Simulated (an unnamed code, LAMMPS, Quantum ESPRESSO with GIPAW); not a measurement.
# 29Si and 27Al NMR of a model of aluminoborosilicate glass

Which local units give which NMR lines? A small periodic model is made and every site computed. The system is an aluminoborosilicate glass of 41 atoms, Si2Al4B6Ca2Na4O23. Measured values for like units in real glasses exist for 11B in B[4]; they stand at the end.

This is a report of a sequence of runs, with most program output left out.

### Step 1. A classical quench

A disordered network takes many picoseconds of dynamics to form, which is cheap only with a classical potential.

2 SiO2, 3 B2O3, 2 Al2O3, 2 Na2O and 2 CaO are placed at random in a cube, melted at 3000 K and cooled at 50 K/ps under a pair potential with partial charges, then annealed from 600 K and put through a short minimisation. The parameters are a working set for making starting structures, not a validated force field for this composition.

Contents of glass.data:

```
glass

41 atoms
6 atom types

0 8.2229 xlo xhi
0 8.2229 ylo yhi
0 8.2229 zlo zhi

Masses

1 28.085 # Si
2 10.810 # B
3 26.982 # Al
4 40.078 # Ca
5 22.990 # Na
6 15.999 # O

Atoms # charge

1 1 1.8900 3.3991 1.8884 0.5683
2 1 1.8900 6.1120 0.3742 0.5433
3 2 1.4175 4.0694 6.8783 0.2774
4 2 1.4175 4.5505 7.5847 2.5452
5 2 1.4175 6.3785 3.6977 7.6935
6 2 1.4175 1.9506 4.6111 7.0716
7 2 1.4175 7.5941 0.1882 4.9693
8 2 1.4175 1.2069 2.0216 5.0537
9 3 1.4175 4.8754 5.2322 5.1135
10 3 1.4175 4.0810 5.2315 2.1530
11 3 1.4175 3.5298 3.1038 5.6308
12 3 1.4175 1.4512 6.6586 6.3305
13 4 0.9450 7.1626 6.5921 7.4528
14 4 0.9450 0.0279 4.2909 4.8455
15 5 0.4725 6.4378 0.7369 6.2729
16 5 0.4725 5.1353 3.5463 1.7736
17 5 0.4725 4.7557 3.4107 4.3555
18 5 0.4725 2.1067 5.8611 4.2285
19 6 -0.9450 7.2449 4.5814 2.8082
20 6 -0.9450 3.1482 7.9463 3.5489
21 6 -0.9450 3.1150 1.1049 6.2247
22 6 -0.9450 1.7438 7.7880 7.9148
23 6 -0.9450 5.2806 5.6220 8.0017
24 6 -0.9450 0.8363 3.0652 7.1520
[... 14 lines left out ...]
39 6 -0.9450 7.3799 2.6167 3.3039
40 6 -0.9450 1.1130 4.0559 3.2115
41 6 -0.9450 6.3988 4.8837 5.9303
```

Contents of in.glass:

```
units metal
atom_style charge
boundary p p p
read_data glass.data
pair_style hybrid/overlay coul/dsf 0.25 8.0 buck 7.0 pedone 4.0
pair_coeff * * coul/dsf
pair_coeff 1 1 pedone 0.0 1.0 1.0 20.0 # short-range wall
pair_coeff 1 2 buck 337.7 0.29 0.0 # Si-B
pair_coeff 1 2 pedone 0.0 1.0 1.0 20.0 # short-range wall
pair_coeff 1 3 pedone 0.0 1.0 1.0 20.0 # short-range wall
pair_coeff 1 4 pedone 0.0 1.0 1.0 20.0 # short-range wall
pair_coeff 1 5 pedone 0.0 1.0 1.0 20.0 # short-range wall
pair_coeff 1 6 buck 50306.1 0.161 46.2978 # Si-O
pair_coeff 1 6 pedone 0.0 1.0 1.0 0.3 # short-range wall
pair_coeff 2 2 buck 484.4 0.35 0.0 # B-B
pair_coeff 2 2 pedone 0.0 1.0 1.0 20.0 # short-range wall
pair_coeff 2 3 pedone 0.0 1.0 1.0 20.0 # short-range wall
pair_coeff 2 4 pedone 0.0 1.0 1.0 20.0 # short-range wall
pair_coeff 2 5 pedone 0.0 1.0 1.0 20.0 # short-range wall
pair_coeff 2 6 buck 206941.81 0.124 35.0018 # B-O
pair_coeff 2 6 pedone 0.0 1.0 1.0 0.3 # short-range wall
pair_coeff 3 3 pedone 0.0 1.0 1.0 20.0 # short-range wall
pair_coeff 3 4 pedone 0.0 1.0 1.0 20.0 # short-range wall
pair_coeff 3 5 pedone 0.0 1.0 1.0 20.0 # short-range wall
pair_coeff 3 6 buck 28538.42 0.172 34.5778 # Al-O
pair_coeff 3 6 pedone 0.0 1.0 1.0 0.3 # short-range wall
pair_coeff 4 4 pedone 0.0 1.0 1.0 20.0 # short-range wall
pair_coeff 4 5 pedone 0.0 1.0 1.0 20.0 # short-range wall
pair_coeff 4 6 buck 155667.7 0.178 42.2597 # Ca-O
pair_coeff 4 6 pedone 0.0 1.0 1.0 0.3 # short-range wall
pair_coeff 5 5 pedone 0.0 1.0 1.0 20.0 # short-range wall
pair_coeff 5 6 buck 120303.8 0.17 0.0 # Na-O
pair_coeff 5 6 pedone 0.0 1.0 1.0 0.3 # short-range wall
pair_coeff 6 6 buck 9022.79 0.265 85.0921 # O-O
pair_coeff 6 6 pedone 0.0 1.0 1.0 30.0 # short-range wall
neigh_modify every 1 delay 0 check yes one 4000
minimize 1e-6 1e-6 300 3000
reset_timestep 0
timestep 0.001
velocity all create 3000 6042 mom yes rot yes
thermo_style custom step temp pe press vol density
thermo 5000
fix 1 all nvt temp 3000 3000 0.1
run 20000
unfix 1
timestep 0.002
thermo 2250
dump 1 all custom 5400 quench.dump id type xs ys zs
dump_modify 1 sort id
fix 2 all nvt temp 3000 300 0.1
run 27000
unfix 2
undump 1
thermo 2500
fix 3 all nvt temp 600 300 0.1
run 15000
unfix 3

minimize 1e-10 1e-8 2000 20000
write_dump all custom final.dump id type xs ys zs modify sort id
```

Started as:

```
$ lmp -in in.glass -log none -nocite
```

### Step 2. Relaxation by DFT

Shieldings move by ppm for hundredths of an ångström, so the atoms must first be relaxed by DFT. Cell and atoms are free.

This step: DFT, PBE, plane waves, PAW, scalar-relativistic, relaxation; PAW set soft_1 (unnamed code).

Contents of input.yaml:

```yaml
crystal:
  lattice:
    - [8.2229, 0.0, 0.0]
    - [0.0, 8.2229, 0.0]
    - [0.0, 0.0, 8.2229]
  atoms:
    - { symbol: Si, position: [0.286138, 0.632739, 0.169524] }
    - { symbol: Si, position: [0.836644, 0.907309, 0.970949] }
    - { symbol: Al, position: [0.449792, 0.861389, 0.406274] }
    - { symbol: Al, position: [0.190269, 0.98114, 0.042632] }
    - { symbol: Al, position: [0.771715, 0.031852, 0.509253] }
    - { symbol: Al, position: [0.993268, 0.175871, 0.789287] }
    - { symbol: B, position: [0.379067, 0.293197, 0.094061] }
    - { symbol: B, position: [0.263519, 0.246636, 0.526606] }
[... 29 atom lines left out ...]
    - { symbol: O, position: [0.739449, 0.153685, 0.338749] }
    - { symbol: O, position: [0.412717, 0.666479, 0.319257] }
    - { symbol: O, position: [0.535459, 0.253592, 0.150695] }
    - { symbol: O, position: [0.095598, 0.622197, 0.229831] }
  symmetry: { detect: false }
kpoints:
  mp_grid: { grid: [2, 2, 2] }
scf:
  occupations: { method: fermi_dirac, width: 0.05 }
hamiltonian:
  xc: pbe
  pseudopotentials: { kind: paw, paw: { folder: soft_1 } }
output:
  forces: true
  stress: true
relax:
  f_tol: 0.04
  max_steps: 100
  escape_saddle: false
  cell: { stress_tol: 0.4, fix: [] }
```

Started as:

```
$ dft run input.yaml --threads 4 --pin off --max-ram 14336MiB --backend cpu --events-out ev --progress --plain --runs-dir out
```

Elapsed: 7.5 min, on 4 threads of Arm Neoverse V2, shared host; peak memory 2.2 GiB.

The steps of the relaxation (22 of 39):

```
step  energy less that of the first step (eV)  largest force component (eV/Å)  pressure (GPa)  volume (Å³)
   1                                   0.0000                          3.0537           -3.44       556.00
   3                                  -2.3714                          1.6971            0.73       519.40
   5                                  -2.7621                          0.4261            0.59       514.78
   6                                  -2.9169                          0.2316            0.25       513.35
   8                                  -3.0901                          0.1458           -0.03       510.38
  10                                  -3.1474                          0.1184           -0.06       508.28
  12                                  -3.2090                          0.3587           -0.14       504.22
  14                                  -3.0724                          4.2087            0.48       490.75
  15                                  -3.5290                          0.8774           -0.03       495.66
  17                                  -3.6433                          0.3276           -0.01       497.68
  19                                  -3.6839                          0.1519            0.00       497.35
  21                                  -3.7078                          0.0873           -0.06       496.73
  23                                  -3.7180                          0.0689           -0.01       496.80
  25                                  -3.7344                          0.1039            0.00       497.36
  26                                  -3.7455                          0.1250            0.07       496.47
  28                                  -3.7548                          0.0515           -0.03       496.00
  30                                  -3.7648                          0.1019           -0.06       493.96
  32                                  -3.7761                          0.1312            0.02       492.58
  34                                  -3.7788                          0.1007           -0.01       492.60
  35                                  -3.7817                          0.0597            0.03       492.01
  37                                  -3.7823                          0.0583            0.01       492.26
 39*                                  -3.7332                          0.0244           -0.22       492.40
```

Relaxation steps marked * repeat the geometry before them on a plane-wave basis chosen anew for their cell, so energy and pressure can jump there. Other such steps can lie between the rows shown. Relaxation steps 14, 18 were tried and not accepted.

```
     cell as run  before  after   change
           a (Å)   8.223  8.077   -1.8 %
           b (Å)   8.223  8.080   -1.7 %
           c (Å)   8.223  7.578   -7.8 %
           α (°)   90.00  84.89   -5.7 %
           β (°)   90.00  89.03   -1.1 %
           γ (°)   90.00  91.24   +1.4 %
volume (Å³/atom)   13.56  12.01  -11.4 %
```

The atoms that moved most (Å, as changes of fractional coordinates times the final cell):

```
atom      dx      dy      dz  length
Na15   1.174   2.180   1.585   2.940
Na18   0.549  -0.603  -0.269   0.859
 O22  -0.298   0.158  -0.652   0.734
 O33  -0.089  -0.565   0.437   0.720
 O30   0.369  -0.015  -0.603   0.707
 O31  -0.434  -0.119  -0.360   0.576
 O21  -0.397  -0.227   0.255   0.524
 Al6  -0.201   0.347  -0.306   0.505
```

### Step 3. Electric field gradients

Nuclei with spin above ½ feel the field gradient, which sets the width and offset of their lines. It is a ground-state property, so one SCF run gives it.

This step: DFT, PBE, plane waves, PAW, scalar-relativistic, field gradients; PAW set soft_1, on the relaxed atoms.

Contents of input.yaml:

```yaml
crystal:
  lattice:
    - [8.07614413, -0.08881322, 0.06824376]
    - [-0.08881322, 8.07213251, 0.34936473]
    - [0.06824376, 0.34936473, 7.56981872]
  atoms:
    - { symbol: Si, position: [0.29055703, 0.6291106, 0.1471845] }
    - { symbol: Si, position: [0.82464593, 0.91101436, 0.97573172] }
[... 33 atom lines left out ...]
    - { symbol: O, position: [0.27378646, 0.79600689, 0.00684005] }
    - { symbol: O, position: [0.98038644, 0.3844073, 0.87948049] }
    - { symbol: O, position: [0.74997774, 0.12949995, 0.30428217] }
    - { symbol: O, position: [0.41879812, 0.64532671, 0.3113689] }
    - { symbol: O, position: [0.54209474, 0.27172628, 0.14329354] }
    - { symbol: O, position: [0.09879223, 0.5894845, 0.22843776] }
  symmetry: { detect: false }
kpoints:
  mp_grid: { grid: [2, 2, 2] }
scf:
  occupations: { method: fixed }
hamiltonian:
  xc: pbe
  pseudopotentials: { kind: paw, frozen_core: stored, paw: { folder: soft_1 } }
output:
  forces: true
  stress: true
  efg:
    quadrupole_moments_barn: { Al: 0.1466, B: 0.04059, Ca: -0.0408, Na: 0.104, O: -0.02558 }
  write_density: true
  write_potential: true
  elf: true
  volumetric_format: npy
```

Run time: 23 s. Hardware: 4 threads; peak memory 1.9 GiB.

The largest coupling is 14.0 MHz, on Al4 (Al[4]).

Valence density in the bc plane at fractional x = 0.274, with atoms of Si and B and Na and O within 0.2 Å of it. It is the smooth field of the valence electrons, not physical close to the nuclei.

Values in e/Å³, 11 rows by 16 columns, each cell a mean:
```
 0  0  2  3  1  0  0  0  0  0  0  1  3  2  1  0
 0  0  0  0  0  1  4  1  0  0  0  0  0  0  0  0
 0  0  0  0  0  2 14  7  0  0  0  0  0  0  0  0
 0  0  0  0  0  0  1  1  0  0  0  0  0  0  0  0
 0  0  0  0  1  0  0  0  0  0  0  0  1  3  2  0
 0  0  0  0  1  0  0  0  0  0  0  0  1  4  2  0
 0  0  0  1  2  1  0  0  0  0  0  0  0  0  0  0
 0  0  0  1  6  4  1  0  0  0  0  0  0  0  0  0
 0  0  0  1  2  2  0  0  0  0  0  0  0  0  0  0
 0  0  1  1  0  0  0  1  1  0  0  1  1  1  0  0
 0  1  4  4  1  0  1  1  1  0  0  1  5  4  1  0
```
Columns run along b (8.1 Å), rows up along c (7.6 Å). Atoms in or near the plane, at fractional coordinates: Si at (0.63, 0.15), B at (0.26, 0.47), Na at (0.41, 0.77), O at (0.18, 0.00), O at (0.29, 0.29), O at (0.80, 0.01).

Electrostatic potential energy in the bc plane at fractional x = 0.274, with atoms of Si and B and Na and O within 0.2 Å of it. With pseudopotentials it is smooth inside the atoms' cores, unlike the true potential.

Ten even steps from '_' (-36 eV) to '@' (10 eV), each cell a mean:
```
**####::__::##@@@@@@@@@@@@@@@@@@%%--__::**%%##
%%%%@@##**##@@@@@@@@@@@@@@@@@@@@@@%%**##@@@@%%
@@@@@@@@@@@@@@%%##++##%%@@@@@@@@@@@@@@@@@@@@@@
@@@@@@@@@@@@@@##..__..**%%@@@@@@@@@@@@@@@@@@@@
@@@@@@@@@@@@@@**______==%%@@@@@@@@@@@@@@@@@@@@
@@@@@@@@@@@@@@##::____++%%@@@@@@@@@@@@@@@@@@@@
@@@@@@@@@@@@@@%%##****%%%%@@@@@@@@@@@@@@@@@@@@
@@@@@@@@@@@@@@@@@@%%%%%%@@@@@@@@@@@@@@%%@@@@@@
@@@@@@@@%%####%%@@@@@@@@@@@@@@@@@@@@**--++%%@@
@@@@@@%%**::::++%%@@@@@@@@@@@@@@@@%%--__..**@@
@@@@@@%%==____..##@@@@@@@@@@@@@@@@@@==..::**@@
@@@@@@%%++____::##@@@@@@@@@@@@@@@@@@%%****%%@@
@@@@@@@@%%++--++%%@@@@@@@@@@@@@@@@@@@@%%%%@@@@
@@@@@@@@@@==..::**@@@@@@@@@@@@@@@@@@@@@@@@@@@@
@@@@@@@@@@--____--@@@@@@@@%%%%%%%%@@@@@@@@@@@@
@@@@@@@@@@==____==@@@@%%##++==++##%%@@@@@@@@@@
%%@@@@@@@@%%++++%%@@@@%%++......--##@@@@@@%%%%
##%%@@@@@@%%####%%@@@@%%==..++--::**%%@@%%##**
++**%%%%########%%%%%%##++..::::::****%%%%**++
++****--::==##%%%%%%**++**++::--==::..--****++
++**++..__..**@@@@@@****##%%####**______++**++
```
Columns run along b (8.1 Å; values clipped at the 3rd and 97th percentile), rows up along c (7.6 Å). Atoms in or near the plane, at fractional coordinates: Si at (0.63, 0.15), B at (0.26, 0.47), Na at (0.41, 0.77), O at (0.18, 0.00), O at (0.29, 0.29), O at (0.80, 0.01).

### Step 4. The SCF step for GIPAW

gipaw.x reads the ground state of pw.x, so the SCF is repeated there with files that carry the core reconstruction and a tight threshold. One k-point at (¼, ¼, ¼) stands for the zone, which converges faster than Γ at the same cost.

A patched development version of Quantum ESPRESSO. The PAW files were made with ld1.x from the pslibrary 1.0.0 recipes, with GIPAW reconstruction switched on.

Contents of scf.in:

```
&control
  calculation = 'scf'
  prefix = 'x'
  outdir = './tmp/'
  pseudo_dir = './'
/
&system
  ibrav = 0
  nat = 41
  ntyp = 6
  ecutwfc = 70
  ecutrho = 420
  nbnd = 116
  nosym = .true.
/
&electrons
  conv_thr = 1.0d-09
  mixing_beta = 0.7
  electron_maxstep = 100
/
ATOMIC_SPECIES
  Si 28.085 Si.pbe-n-kjpaw_psl.1.0.0-gipaw.UPF
  Al 26.982 Al.pbe-n-kjpaw_psl.1.0.0-gipaw.UPF
  B 10.810 B.pbe-n-kjpaw_psl.1.0.0-gipaw.UPF
  Ca 40.078 Ca.pbe-spn-kjpaw_psl.1.0.0-gipaw.UPF
  Na 22.990 Na.pbe-spn-kjpaw_psl.1.0.0-gipaw.UPF
  O 15.999 O.pbe-n-kjpaw_psl.1.0.0-gipaw.UPF
CELL_PARAMETERS angstrom
  8.07614413 -0.08881322 0.06824376
  -0.08881322 8.07213251 0.34936473
  0.06824376 0.34936473 7.56981872
ATOMIC_POSITIONS crystal
  Si 0.29055703 0.62911060 0.14718450
  Si 0.82464593 0.91101436 0.97573172
  Al 0.43407167 0.83409621 0.41539948
  Al 0.19581148 0.98860454 0.05916401
  Al 0.77882915 0.01631721 0.50696790
  Al 0.96917359 0.22044111 0.74696604
  B 0.36633843 0.29583285 0.12217832
  B 0.26394236 0.25840369 0.47374706
[... 29 atom lines left out ...]
  O 0.74997774 0.12949995 0.30428217
  O 0.41879812 0.64532671 0.31136890
  O 0.54209474 0.27172628 0.14329354
  O 0.09879223 0.58948450 0.22843776
K_POINTS crystal
  1
  0.25 0.25 0.25 1
```

Started as:

```
$ mpirun -np 4 pw.x -in scf.in > scf.out
```

### Step 5. Shieldings

A weak, long-wave magnetic field induces currents, and the field that they make at each nucleus is its shielding.

Contents of nmr.in:

```
&inputgipaw
  job = 'nmr'
  prefix = 'x'
  tmp_dir = './tmp/'
  restart_mode = 'from_scratch'
  verbosity = 'low'
  q_gipaw = 0.01
  spline_ps = .true.
  conv_threshold = 1.0d-12
  use_nmr_macroscopic_shape = .false.
  pawproj(1) = .true.
  pawproj(2) = .true.
  pawproj(3) = .true.
  pawproj(4) = .true.
  pawproj(5) = .true.
  pawproj(6) = .true.
/
```

Started as:

```
$ mpirun -np 4 gipaw.x -in nmr.in > nmr.out
```

This build of gipaw.x prints that it isn't audited and that its numbers are no references by themselves.

The f-sum rule, a check on cutoff and mesh, is missed by at most 0.018 electrons on its diagonal, or 4.3e-4 an atom. Its off-diagonal terms don't vanish on a single k-point.

[end of part 1 of 2]

[Logs are printed without paths, hosts, clocks, repeated set-up lines and the standing remarks that a program may print on its own settings, such as how far it seeks lower states.]

[Hosts, paths, dates, database ids (printed as entryN), source tags and the programs' standing remarks are cut or masked in the printed files.]

[Where a shifted k mesh is named, it is that of the shielding runs; field gradients and relaxations by the unnamed code can have run on the unshifted mesh.]

[This study's Quantum ESPRESSO runs used a patched development version (8.0dev).]
